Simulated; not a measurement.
Records of electronic-structure calculations.

```json
{"subject": "The honeycomb GaAs monolayer between two gates", "lattice_ang": [[4.0237, 0.0, -0.0], [-2.0119, 3.4847, 0.0], [0.0, 0.0, 31.1876]], "atoms": [["As", 0.6667, 0.3333, 0.4906], ["Ga", 0.3333, 0.6667, 0.5094]], "method": "plane-wave DFT, PBE-D3(BJ), built-in PAW (and 1 further level or step)", "program": "unnamed code", "settings_of_one_run": "cutoff 420 eV, 72×72×1 k-mesh, Fermi-Dirac occupations, smearing width 0.02585 eV, 1 layers, stack honeycomb GaAs monolayer, gates two, alike, added electrons 0, PAW set soft 2, distance from the layer to a gate 5 Å", "cost": "12 runs, 22 min in all on 4 threads of Intel Xeon Platinum 8559C (Emerald Rapids), shared host (the runs of this entry)", "notes": "Spin-orbit coupling is left out.", "results": {"gap_with_uncharged_gates": "1.24 eV", "gate_voltage_at_10x1e13_holes_per_cm2": "-4.14 V", "fermi_level_shift_at_10x1e13_holes_per_cm2": "-0.88 eV", "gate_voltage_at_10x1e13_electrons_per_cm2": "+4.32 V", "fermi_level_shift_at_10x1e13_electrons_per_cm2": "+1.18 eV", "total_capacitance_near_8x1e13_holes_per_cm2": "4.59 µF/cm²", "mean_quantum_capacitance_near_8x1e13_holes_per_cm2": "79 µF/cm²"}}
```

[Logs are printed without paths, hosts, clocks, repeated set-up lines and the standing remarks that a program may print on its own settings, such as how far it seeks lower states.]

[Hosts, paths, dates, database ids (printed as entryN), source tags and the programs' standing remarks are cut or masked in the printed files.]

[Maps of the electrostatic potential energy from the program leave out the sawtooth potential of an applied field or a dipole correction, so their vacuum need not be flat; planar profiles and work functions include it.]
